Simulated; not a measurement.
# What other settings do to the phonons of YSb (model cell, started as CsCl type), part 2 of 2

Wanted: the effect of changed and faulty phonon settings on YSb (model cell, started as CsCl type).

DFT PBE, scalar-relativistic, plane waves, PAW.

So far, highest frequency on the path or at a solved wavevector (cm⁻¹): step 3 (response at finite wavevector) 142.

The structure was built from a prototype and need not be the compound's stable phase.

### Step 5. Test: SCF threshold 1e-07 eV (continued)

Frequencies (cm⁻¹) solved at each irreducible wavevector; negative means imaginary. Frequencies by wavevector, by row:

| q in reciprocal lattice units | star | mode 1 | mode 2 | mode 3 | mode 4 | mode 5 | mode 6 |
| --- | --- | --- | --- | --- | --- | --- | --- |
| 0 0 0 | 1 | 0 | 0 | 0 | 96.3 | 96.3 | 96.3 |
| 0 0 -0.5 | 3 | -72.9 | -72.9 | 59.2 | 59.2 | 113.2 | 120.2 |
| 0 -0.5 -0.5 | 3 | -80.1 | -45.4 | 59 | 59 | 141.3 | 141.3 |
| -0.5 -0.5 -0.5 | 1 | 93.5 | 93.5 | 93.5 | 114.4 | 114.4 | 114.4 |

Patterns of degenerate modes are one choice out of their space. The modes at Γ (shares of kinetic energy by element, %):

| mode | frequency (cm⁻¹) | symmetry | Y % | Sb % |
| --- | --- | --- | --- | --- |
| 1 | 0.0 | acoustic | 42 | 58 |
| 2 | 0.0 | acoustic | 42 | 58 |
| 3 | 0.0 | acoustic | 42 | 58 |
| 4 | 96.3 | T1u | 58 | 42 |
| 5 | 96.3 | T1u | 58 | 42 |
| 6 | 96.3 | T1u | 58 | 42 |

With SCF threshold 1e-07 eV the modes at Γ move by less than 0.1 cm⁻¹.

### Step 6. Test: Gaussian smearing 0.01 eV

The change under test: Gaussian smearing 0.01 eV. Smearing changes how the states near the Fermi level or the gap screen a displacement. Against the base run the input also has a 2×2×2 q mesh.

The input, input.yaml:

```yaml
crystal:
  lattice:
    - [3.8018318259, 0.0, 0.0]
    - [0.0, 3.8018318259, 0.0]
    - [0.0, 0.0, 3.8018318259]
  atoms:
    - { symbol: "Y", position: [0.0, 0.0, 0.0] }
    - { symbol: Sb, position: [0.5, 0.5, 0.5] }
kpoints:
  mp_grid: { grid: [12, 12, 12] }
hamiltonian:
  xc: pbe
scf:
  occupations: { method: gaussian, width: 0.01 }
output:
  eigenvalues: true
phonons:
  method: dfpt
  qmesh: [2, 2, 2]
  temperatures: { t_max: 1000, t_step: 50 }
  qpath:
    path:
      - [[0.0, 0.0, 0.0], [0.0, 0.5, 0.0], [0.5, 0.5, 0.0], [0.0, 0.0, 0.0], [0.5, 0.5, 0.5], [0.0, 0.5, 0.0]]
      - [[0.5, 0.5, 0.5], [0.5, 0.5, 0.0]]
    npoints: 10
```

On the command line:

```bash
$ dft run input.yaml --threads 4 --pin off --max-ram 7168MiB --backend cpu --events-out ev --progress --plain --runs-dir out
```

Numbers of over 12 decimals in the logs are rounded to 6 here.

The log of the run:

```text
[...]
Crystal: 2 atoms, lattice volume = 54.951 Å³
Basis set: ecut = 420 eV, 1045 PW (Γ), exchange–correlation on 54×54×54 points (8 copies of the dense FFT grid, shifted against one another)
Bands: 17, of which v1, the nominal top of the filled ones, is band 13 counted from 1 (12 counted from 0)
Symmetry: 48 space group operations
k-points: 84 of 1728
[...]
SCF iter   1: F=—  HF=-10334.829291 eV  |F-HF|=—  |Δ(HF+E_count)|=         —  Δρ=6.12e-3  dr2=4.45e-2  ethr=1.77e-3  ⟨swp⟩=6.0  Hψ=7222  notcnv=0
[...]
SCF iter   9: F=-10334.820061 eV  HF=-10334.820061 eV  |F-HF|=0.00e0  |Δ(HF+E_count)|=  5.46e-12  Δρ=3.88e-8  dr2=6.88e-13  ethr=1.00e-12  ⟨swp⟩=6.0  Hψ=5636  notcnv=0
SCF 1 converged in 9 iterations: F = -10334.820061 eV  dr2 = 6.88e-13
[...]
SCF iter   5: F=-10334.820061 eV  HF=-10334.820061 eV  |F-HF|=7.28e-12  |Δ(HF+E_count)|=  5.46e-12  Δρ=1.41e-7  dr2=5.78e-12  ethr=1.00e-12  ⟨swp⟩=2.0  Hψ=2747  notcnv=0
SCF 2 converged in 5 iterations: F = -10334.820061 eV  dr2 = 5.78e-12
[...]
SCF converged after 9 iterations
Free energy (F): -10334.820061 eV
[...]
Internal energy: -10334.819926 eV  (E = F + TS)
E sigma→0 (E₀):  -10334.819994 eV
Entropy (-TS):   -0.000134 eV (-0.067 meV/atom)
Fermi energy:    11.534578 eV
[...]
--- Band table (eV; the first three rows and the last of 84) ---
  k-point 0: bands = [... 9 lower, 0.9736, 10.8843, 10.8843, 11.8864, 11.8864, 11.8864, 14.5872, 14.5872]
  k-point 1: bands = [... 9 lower, 1.0421, 10.4091, 10.9230, 11.7886, 11.7886, 12.0154, 14.5992, 14.7261]
  k-point 2: bands = [... 9 lower, 1.2409, 9.4051, 11.0339, 11.5525, 11.5525, 12.4158, 14.6326, 15.0972]
  k-point 83: bands = [... 9 lower, 4.0971, 7.7588, 7.7588, 7.7588, 14.3158, 14.3158, 14.3158, 16.0483]
[...]
ASR residual: 1.926e-5 → 0.000e0 eV/Å²; symmetrization residual: 2.121e-5 eV/Å²
  ASR residual per site (eV/Å²): 6.59e-6 1.93e-5
  Γ frequencies (cm⁻¹): 0.00 0.00 0.00 49.83 49.83 49.83
--- Phonons (arbitrary-q DFPT): 4 irreducible q on the 2×2×2 mesh ---
[...]
interpolated dispersion: 62 rows × 6 modes
[...]
```

The job ended after 71 s (4 threads of Arm Neoverse V1, shared host; peak memory 1 GiB).

Numbers from this step:

- sum-rule residual before enforcement: 1.93e-5 eV/Å²
- lowest frequency on the path: -108.3 cm⁻¹
- highest frequency on the path or at a solved wavevector: 139.8 cm⁻¹
- highest optical mode at the zone centre (no LO-TO term): 49.83 cm⁻¹
- lowest optical zone-centre mode: 49.83 cm⁻¹
- lowest mode on the q mesh (acoustic modes at Γ apart): -108.3 cm⁻¹

Frequencies (cm⁻¹) solved at each irreducible wavevector; negative means imaginary. Frequencies by wavevector, by row:

| q in reciprocal lattice units | star | mode 1 | mode 2 | mode 3 | mode 4 | mode 5 | mode 6 |
| --- | --- | --- | --- | --- | --- | --- | --- |
| 0 0 0 | 1 | 0 | 0 | 0 | 49.8 | 49.8 | 49.8 |
| 0 0 -0.5 | 3 | -77.5 | -77.5 | 55.5 | 55.5 | 116.5 | 133.9 |
| 0 -0.5 -0.5 | 3 | -108.3 | -88.5 | 48.2 | 48.2 | 139.8 | 139.8 |
| -0.5 -0.5 -0.5 | 1 | 96.4 | 96.4 | 96.4 | 116.8 | 116.8 | 116.8 |

Patterns of degenerate modes are one choice out of their space. Modes at Γ, with each element's share of the kinetic energy:

| mode | frequency (cm⁻¹) | symmetry | Y % | Sb % |
| --- | --- | --- | --- | --- |
| 1 | 0.0 | acoustic | 42 | 58 |
| 2 | 0.0 | acoustic | 42 | 58 |
| 3 | 0.0 | acoustic | 42 | 58 |
| 4 | 49.8 | T1u | 58 | 42 |
| 5 | 49.8 | T1u | 58 | 42 |
| 6 | 49.8 | T1u | 58 | 42 |

With Gaussian smearing 0.01 eV the modes at Γ move by up to 46.5 cm⁻¹.

### Step 7. Summary of results

- highest optical mode at the zone centre (no LO-TO term), base: 96.3 cm⁻¹
- lowest optical zone-centre mode, base: 96.3 cm⁻¹
- highest optical mode at the zone centre (no LO-TO term), SCF threshold 1e-07 eV: 96.3 cm⁻¹
- lowest optical zone-centre mode, SCF threshold 1e-07 eV: 96.3 cm⁻¹
- highest optical mode at the zone centre (no LO-TO term), Gaussian smearing 0.01 eV: 49.8 cm⁻¹
- lowest optical zone-centre mode, Gaussian smearing 0.01 eV: 49.8 cm⁻¹

Of the tests that ran, the largest move (46.5 cm⁻¹) comes with Gaussian smearing 0.01 eV. With a path without a q mesh the run was refused at the start: a path without a q mesh. With SCF threshold 1e-07 eV the modes at Γ move by less than 0.1 cm⁻¹. With Gaussian smearing 0.01 eV the modes at Γ move by up to 46.5 cm⁻¹. The base run itself has imaginary modes: it ran to its end, but the structure is not a minimum. With no gap, or one that is small against the smearing, the frequencies hang on the k mesh and the smearing, most of all near Kohn anomalies. Spin-orbit coupling is left out, which can matter for the heavy elements here. A phonon run warned that its eigensolver left some bands unconverged in a pass. The starting cell was built on a prototype and not taken from a measurement, so the phase need not exist. These are harmonic frequencies at zero temperature: anharmonic shifts, linewidths and thermal expansion are left out.

[Logs are printed without paths, hosts, clocks, repeated set-up lines and the standing remarks that a program may print on its own settings, such as how far it seeks lower states.]

[Hosts, paths, dates, database ids (printed as entryN), source tags and the programs' standing remarks are cut or masked in the printed files.]
